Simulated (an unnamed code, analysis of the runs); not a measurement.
# Scatterers in a linear Cu chain, part 3 of 5

Aim: how strongly do single defects scatter electrons in this chain?

unnamed code; DFT PBEsol, plane waves, PAW; relaxation of a chain's period (the session's first sound run).

So far. Step 3 (The wire at its relaxed period): At the computed energy nearest the Fermi level there are 1 channel a spin, and the thermal average gives 1.11 G₀. Step 4 (Relaxing the junction, k-mesh 1×1×3, spin none): The largest force component on a free atom ends at 0.023 eV/Å, under the limit of 0.03. Ge ends nearest to Cu at 2.19 Å and Cu at 2.19 Å.

**5. Transmission, k-mesh 1×1×5, spin none**

This step: DFT PBEsol, plane waves, PAW; transmission of a junction in a chain (unnamed code).

The cell is now read as a scatterer between two semi-infinite leads, named by two sites one period apart. The scattering states in its self-consistent potential are matched to the leads' states at each energy. One point across is taken, as for a wire in vacuum.

The input, input.yaml:

```yaml
crystal:
  lattice:
    - [7.5, 0.0, 0.0]
    - [0.0, 7.5, 0.0]
    - [0.0, 0.0, 29.102799029]
  atoms:
    - { symbol: Cu, position: [0.5, 0.5, -3.0e-10] }
    - { symbol: Cu, position: [0.5, 0.5, 0.0774939972] }
    - { symbol: Cu, position: [0.5, 0.5, 0.1549879947] }
    - { symbol: Cu, position: [0.5, 0.5, 0.2324819922] }
    - { symbol: Cu, position: [0.5, 0.5, 0.309704633] }
    - { symbol: Cu, position: [0.5, 0.5, 0.3862617281] }
    - { symbol: Ge, position: [0.5, 0.5, 0.4616236661] }
    - { symbol: Cu, position: [0.5, 0.5, 0.5369863143] }
    - { symbol: Cu, position: [0.5, 0.5, 0.6135446366] }
    - { symbol: Cu, position: [0.5, 0.5, 0.6907930934] }
    - { symbol: Cu, position: [0.5, 0.5, 0.7675180077] }
    - { symbol: Cu, position: [0.5, 0.5, 0.8450120052] }
    - { symbol: Cu, position: [0.5, 0.5, 0.9225060027] }
kpoints:
  mp_grid: { grid: [1, 1, 5] }
scf:
  occupations: { method: fermi_dirac, width: 0.05 }
hamiltonian:
  xc: pbesol
output:
  transmission:
    e_range: [-2, 2]
    de: 0.035
    kmesh: [1, 1]
    reduced_basis: true
    leads: [[12, 0]]
  dos: { projected: true, e_range: [-4, 3] }
  write_potential: true
  write_density: true
  volumetric_format: npy
  elf: true
```

The run is started by

```bash
$ dft run input.yaml --threads 4 --pin off --max-ram 8192MiB --backend cpu --events-out ev --progress --plain --runs-dir out
```

Numbers of over 12 decimals in the logs are rounded to 6 here.

What it wrote:

```text
[...]
Crystal: 13 atoms, lattice volume = 1637.032 Å³
Basis set: ecut = 420 eV, 32017 PW (Γ)
Bands: 146, of which v1, the nominal top of the filled ones, is band 121 counted from 1 (120 counted from 0)
Symmetry: 8 space group operations
[...]
k-points: 3 of 5 (time reversal used)
[...]
SCF iter   1: F=—  HF=-83289.141932 eV  |F-HF|=—  |Δ(HF+E_count)|=         —  Δρ=6.05e-3  dr2=3.74e0  ethr=1.77e-3  ⟨swp⟩=8.3  Hψ=1979  notcnv=0
[...]
SCF iter  19: F=-83288.933622 eV  HF=-83288.933622 eV  |F-HF|=4.36e-8  |Δ(HF+E_count)|=   2.43e-8  Δρ=2.14e-6  dr2=9.59e-8  ethr=4.13e-11  ⟨swp⟩=10.7  Hψ=1725  notcnv=0
SCF 1 converged in 19 iterations: F = -83288.933622 eV  dr2 = 9.59e-8
[...]
transmission: 37 of 222 steps passed
transmission: 74 of 222 steps passed
[...]
transmission: 222 of 222 steps passed
WARN: The output density's exchange-correlation potential varies sharply where the density is thin. Do not read a vacuum level from v_tot or v_xc, or from such a field of the output density. On a cell that repeats whose density bears no net charge and no dipole along the vacuum's axis use v_es (v_loc + v_h of the components); under efield.dipole_correction with no amplitude use v_es + v_field, which holds any externa [...]
SCF converged after 19 iterations
Free energy (F): -83288.933622 eV
[...]
Internal energy: -83288.786233 eV  (E = F + TS)
E sigma→0 (E₀):  -83288.859928 eV
Entropy (-TS):   -0.147389 eV (-11.338 meV/atom)
Fermi energy:    -2.983518 eV
[...]
--- Band table (eV) ---
  k-point 0: bands = [... 117 lower, -3.1523, -3.1082, -3.1082, -3.0840, -2.9365, -2.8557, -2.8557, -1.8234, ... 21 higher]
  k-point 1: bands = [... 117 lower, -3.1989, -3.1491, -3.1120, -3.1120, -2.8551, -2.8551, -2.7971, -1.9802, ... 21 higher]
  k-point 2: bands = [... 117 lower, -3.2862, -3.1503, -3.1184, -3.1184, -2.8541, -2.8541, -2.6029, -2.2086, ... 21 higher]
--- Transmission ---
  basis      : 497 plane waves across, 37 finite elements along
  points     : 1, standing for a mesh of 1 x 1
[...]
crystal 0  : Cu1, at the sites [12, 0], period 2.2553 Å, over 18.04 Å; its Hamiltonian steps by up to 11.2 meV
[...]
filled         : 25.8 meV over the level at which it is neutral
    channels       : 1.000000e0 a spin
[...]
junction   : crystal 0 to crystal 0, 1.83 to 28.67 Å
    transmission   : 7.803803e-1 a spin
    error estimate : 3.872872e-5 a spin from the reduction of the transverse basis, at the most 1.219056e-3 at -0.915000 eV
    conductance    : 1.0750e14 S/m² at 300 K (1.0899e14 on every other energy)
    error estimate : 1.4 % from the energy spacing and 0.0 % from band edges of the leads and from resonances (wavevectors taken as independent; lower de), 0.0 % from the reduction of the transverse basis, 1.0 % from the steps of its leads' Hamiltonians or their offsets (lay more layers), 1.2 % from the distance to neutral
    resistance     : 3.4314e-3 Ω µm² beyond half of each lead's own
```

It took 47 s on 4 threads of Intel Xeon Platinum 8488C (Sapphire Rapids), shared host; peak memory 3.2 GiB.

Numbers from this step:

- energy at zero smearing: -83288.8599 eV
- transmission at the energy nearest the Fermi level, one spin: 0.7804
- step of the lead's Hamiltonian: 11.2 meV
- conductance of the junction: 0.7804 G₀

Transmission, one spin against energy, zero at the Fermi level:

energy (eV), transmission, one spin and a bar:
```
    -2.00       0.00 
    -1.90       0.01 
    -1.82       0.25 #######
    -1.79       0.19 #####
    -1.69       0.14 ####
    -1.58       0.17 #####
    -1.48       0.22 ######
    -1.37       0.31 #########
    -1.23       0.93 ##########################
    -1.12       1.08 ##############################
    -1.02       0.84 #######################
    -0.92       0.70 ###################
    -0.81       0.66 ##################
    -0.70       0.71 ####################
    -0.60       0.78 ######################
    -0.49       0.84 #######################
    -0.39       0.88 ########################
    -0.28       0.89 #########################
    -0.18       0.88 ########################
    -0.07       0.81 #######################
    -0.01       0.78 ######################
     0.07       0.76 #####################
     0.17       0.73 ####################
     0.28       0.70 ###################
     0.38       0.67 ###################
     0.48       0.65 ##################
     0.59       0.63 #################
     0.69       0.61 #################
     0.80       0.59 ################
     0.91       0.58 ################
     1.01       0.57 ################
     1.11       0.55 ###############
     1.22       0.54 ###############
     1.36       0.52 ###############
     1.47       0.51 ##############
     1.57       0.50 ##############
     1.68       0.48 #############
     1.78       0.47 #############
     1.89       0.45 ############
     1.99       0.43 ############
```

The open channels of the lead, one spin by energy, zero at the Fermi level:

| energy (eV) | open channels of the lead, one spin |
| --- | --- |
| -2.00 | 1 |
| -1.90 | 1 |
| -1.79 | 3 |
| -1.69 | 3 |
| -1.58 | 3 |
| -1.48 | 3 |
| -1.37 | 3 |
| -1.23 | 3 |
| -1.12 | 4 |
| -1.02 | 4 |
| -0.92 | 4 |
| -0.81 | 6 |
| -0.70 | 6 |
| -0.60 | 6 |
| -0.49 | 4 |
| -0.39 | 4 |
| -0.28 | 4 |
| -0.18 | 4 |
| -0.07 | 3 |
| -0.01 | 1 |
| 0.07 | 1 |
| 0.17 | 1 |
| 0.28 | 1 |
| 0.38 | 1 |
| 0.48 | 1 |
| 0.59 | 1 |
| 0.69 | 1 |
| 0.80 | 1 |
| 0.91 | 1 |
| 1.01 | 1 |
| 1.11 | 1 |
| 1.22 | 1 |
| 1.36 | 1 |
| 1.47 | 1 |
| 1.57 | 1 |
| 1.68 | 1 |
| 1.78 | 1 |
| 1.89 | 1 |
| 1.99 | 1 |

Projected DOS an atom over height of the atomic layer and energy from the Fermi level. Layers: Cu Cu Cu Cu Cu Ge Cu Cu Cu Cu Cu Cu Cu (hydrogen named only where alone); broadened by a Gaussian of 0.15 eV, since few k-points sample the long cell.

Ten even steps from '_' (0.0 states/eV) to '@' (12.0 states/eV), each cell a mean:
```
__________________________
__________________________
__________________________
__________________________
__________::______________
__________**______________
----..____::____..----::::
==**--..______..--**======
**%%**::______::**%%**%%%%
##==%%##______##%%++##****
----++@@______@@++--------
::::..==______==..::::::::
::..::::______::....::::::
..::--::--__--::--::..::::
________%%__%%__..________
________==__==____________
________--__--____________
________++__++____________
________--__--____________
__________________________
__________________________
__________________________
```
Columns: height of the atomic layer (Å) from 2.26 to 29.1; rows upwards: energy from the Fermi level (eV) from -3.98 to 1.47.

Electrostatic potential energy in the ca plane at fractional y = 0.500, with atoms of Cu and Ge within 0.2 Å of it. With pseudopotentials it is smooth inside the atoms' cores, unlike the true potential.

Ten even steps from '0' (-54 eV) to '9' (2 eV), each cell a mean:
```
99999999999999999999999999999999999999999999
99999999999999999999999999999999999999999999
99999999999999999999999999999999999999999999
99999999999999999999999999999999999999999999
99999999999999999999999999999999999999999999
99999999999999999999999999999999999999999999
99999999999999999999999988899999999999999999
66899876799876789876788865688876789876789876
11378511378620268620268632368620268620268730
00167300057400047400047410247400047400047500
00268400168500158500057521257400058500058610
43689743589743588743578743478743588853579853
88999988899988899988899877789988899988899988
99999999999999999999999999999999999999999999
99999999999999999999999999999999999999999999
99999999999999999999999999999999999999999999
99999999999999999999999999999999999999999999
99999999999999999999999999999999999999999999
99999999999999999999999999999999999999999999
99999999999999999999999999999999999999999999
```
Columns run along c (16.0 Å, from fractional 0.15 to 0.70 of the cell; values clipped at the 3rd and 97th percentile), rows up along a (7.5 Å). Atoms in or near the plane, at fractional coordinates: Cu at (0.15, 0.50), Cu at (0.23, 0.50), Cu at (0.31, 0.50), Cu at (0.39, 0.50), Ge at (0.46, 0.50), Cu at (0.54, 0.50), Cu at (0.61, 0.50), Cu at (0.69, 0.50).

ELF in the ca plane at fractional y = 0.500, with atoms of Cu and Ge within 0.2 Å of it. It is the smooth field of the valence electrons, not physical close to the nuclei.

Ten even steps from '0' (0.00) to '9' (0.87), each cell a mean:
```
00000000000000000000000000000000000000000000
00000000000000000000000000000000000000000000
00000000000000000000000000000000000000000000
11100000000011110000000000000000000111100000
11111111111122221111111111111111111222211111
22222222222222222222223433343222222322222222
22223222222222233222235654565322223322222222
22222222222222223222236644466322223222222222
44222234222234322234325521355234322234322234
89422279522269522269624400154269522259622259
67322257322257422247424510154247422247422247
22222222222222223222225643465222223222222222
22223222222222233212236654565322123322222222
22222222222222233222234544454322223322222222
22222211111222222111222222222221112222221111
11111111100111111111111110111111111111110011
00000000000001000000000000000000000011000000
00000000000000000000000000000000000000000000
00000000000000000000000000000000000000000000
00000000000000000000000000000000000000000000
```
Columns run along c (16.0 Å, from fractional 0.15 to 0.70 of the cell), rows up along a (7.5 Å). Atoms in or near the plane, at fractional coordinates: Cu at (0.15, 0.50), Cu at (0.23, 0.50), Cu at (0.31, 0.50), Cu at (0.39, 0.50), Ge at (0.46, 0.50), Cu at (0.54, 0.50), Cu at (0.61, 0.50), Cu at (0.69, 0.50).

Valence density in the ca plane at fractional y = 0.500, with atoms of Cu and Ge within 0.2 Å of it. It is the smooth field of the valence electrons, not physical close to the nuclei.

Ten steps, logarithmic in the rise over the least value, from '0' (0 e/Å³) to '9' (54 e/Å³), each cell a mean:
```
00000000000000000000000000000000000000000000
00000000000000000000000000000000000000000000
00000000000000000000000000000000000000000000
00000000000000000000000000000000000000000000
00000000000000000000000000000000000000000000
00000000000000000000000000000000000000000000
00000000000000000000000000000000000000000000
22100012100012100012100011100012100012100012
66411256411256421256521145411256421256521146
99621489721389731379731279621379731379731279
78511378621378621268631258521368621268621268
34210134210134210134311123211134210134310124
00000001000001000001000000000001000001000001
00000000000000000000000000000000000000000000
00000000000000000000000000000000000000000000
00000000000000000000000000000000000000000000
00000000000000000000000000000000000000000000
00000000000000000000000000000000000000000000
00000000000000000000000000000000000000000000
00000000000000000000000000000000000000000000
```
Columns run along c (16.0 Å, from fractional 0.15 to 0.70 of the cell), rows up along a (7.5 Å). Atoms in or near the plane, at fractional coordinates: Cu at (0.15, 0.50), Cu at (0.23, 0.50), Cu at (0.31, 0.50), Cu at (0.39, 0.50), Ge at (0.46, 0.50), Cu at (0.54, 0.50), Cu at (0.61, 0.50), Cu at (0.69, 0.50).

By hand: the program gives 1.0750 × 10^14 S/m² over the cell's cross-section of 56.25 Å² = 5.625 × 10^-19 m², so one cell conducts 6.047 × 10^-5 S. Divided by G0 = 2e²/h = 7.748 × 10^-5 S this is 0.780 G0, a resistance of 16.5 kΩ.

The conductance is 0.780 G₀, with 1 channel a spin open in the lead. The lead's Hamiltonian steps by 11.2 meV, which the program lets pass, though it counts in the error estimate.

**6. Landauer integrals**

This step: Landauer integrals over the computed T(E), interpolated linearly between its energies (analysis of the runs above).

Conductance and thermopower are moments of T(E) over the thermal window; sliding the window along E stands for a gate that leaves T(E) rigid.

Numbers from this step:

```
conductance at 300 K, interpolated from T(E) : 0.7807 G₀
thermopower at 300 K                         : 3.360 μV/K
Lorenz number over L0                        : 1.007
```

T(E) held rigid; rough near sharp steps of T(E). Table of conductance at 300 K by shift of the leads' level:

shift of the leads' level (eV), conductance at 300 K (G₀) and a bar from the least value:
```
    -1.65      0.152 
    -1.55      0.182 #
    -1.45      0.241 ####
    -1.40      0.288 ######
    -1.30      0.486 ##############
    -1.20      0.662 #####################
    -1.10      0.870 #############################
    -1.05      0.880 ##############################
    -0.95      0.744 ########################
    -0.85      0.675 #####################
    -0.75      0.689 ######################
    -0.65      0.749 ########################
    -0.60      0.782 ##########################
    -0.50      0.837 ############################
    -0.40      0.871 #############################
    -0.30      0.885 ##############################
    -0.20      0.877 ##############################
    -0.15      0.858 #############################
    -0.05      0.801 ###########################
     0.05      0.765 #########################
     0.15      0.736 ########################
     0.20      0.722 #######################
     0.30      0.694 ######################
     0.40      0.669 #####################
     0.50      0.646 ####################
     0.60      0.626 ###################
     0.65      0.617 ###################
     0.75      0.600 ##################
     0.85      0.586 ##################
     0.95      0.573 #################
     1.05      0.560 #################
     1.10      0.554 ################
     1.20      0.543 ################
     1.30      0.531 ###############
     1.40      0.518 ###############
     1.45      0.512 ###############
     1.55      0.498 ##############
     1.65      0.484 ##############
```

T(E) held rigid; rough near sharp steps of T(E). Thermopower at 300 K against shift of the leads' level:

shift of the leads' level (eV), thermopower at 300 K (μV/K) and a bar from the least value:
```
    -1.65       -6.0 #####################
    -1.55      -18.0 ##############
    -1.45      -24.5 ##########
    -1.40      -30.3 #######
    -1.30      -43.5 
    -1.20        3.2 ##########################
    -1.10      -16.0 ###############
    -1.05        6.0 ###########################
    -0.95       10.9 ##############################
    -0.85        2.7 #########################
    -0.75       -4.5 #####################
    -0.65       -6.4 ####################
    -0.60       -5.9 #####################
    -0.50       -3.9 ######################
    -0.40       -2.0 #######################
    -0.30       -0.4 ########################
    -0.20        2.2 #########################
    -0.15        4.0 ##########################
    -0.05        4.5 ##########################
     0.05        2.9 ##########################
     0.15        2.9 ##########################
     0.20        2.9 ##########################
     0.30        2.8 ##########################
     0.40        2.7 #########################
     0.50        2.4 #########################
     0.60        2.2 #########################
     0.65        2.1 #########################
     0.75        1.9 #########################
     0.85        1.7 #########################
     0.95        1.6 #########################
     1.05        1.6 #########################
     1.10        1.6 #########################
     1.20        1.6 #########################
     1.30        1.7 #########################
     1.40        1.8 #########################
     1.45        1.9 #########################
     1.55        2.0 #########################
     1.65        2.2 #########################
```

The two levels move by half the bias each and T(E) is held rigid. Table of current from the zero-bias T(E) by bias:

| bias (V) | current from the zero-bias T(E) (μA) |
| --- | --- |
| 0.000 | 0 |
| 0.100 | 6.06 |
| 0.200 | 12.1 |
| 0.300 | 18.3 |
| 0.400 | 24.5 |
| 0.500 | 30.7 |
| 0.600 | 36.8 |
| 0.700 | 42.9 |
| 0.800 | 48.9 |
| 0.900 | 54.8 |
| 1.000 | 60.6 |
| 1.100 | 66.3 |
| 1.200 | 71.8 |
| 1.300 | 77.2 |
| 1.400 | 82.4 |
| 1.500 | 87.5 |
| 1.600 | 92.4 |
| 1.700 | 97.3 |
| 1.800 | 102 |
| 1.900 | 107 |
| 2.000 | 112 |

By hand, Mott's formula: S = −(π²k²T/3e) d ln T/dE, and π²k²T/3e = 7.33 μV/K × eV at 300 K. The computed T is 0.812 at -0.075 eV and 0.761 at +0.065 eV, so d ln T/dE ≈ -0.465 per eV and S ≈ 3.41 μV/K, against 3.36 from the integrals.

The thermopower is 3.36 μV/K. The Lorenz ratio is 1.01, where the Wiedemann-Franz law gives 1. Moving the level by up to 0.1 eV either way gives 2.8 to 5.1 μV/K.

(Part 3 of 5 ends here.)

[Logs are printed without paths, hosts, clocks, repeated set-up lines and the standing remarks that a program may print on its own settings, such as how far it seeks lower states.]

[Hosts, paths, dates, database ids (printed as entryN), source tags and the programs' standing remarks are cut or masked in the printed files.]
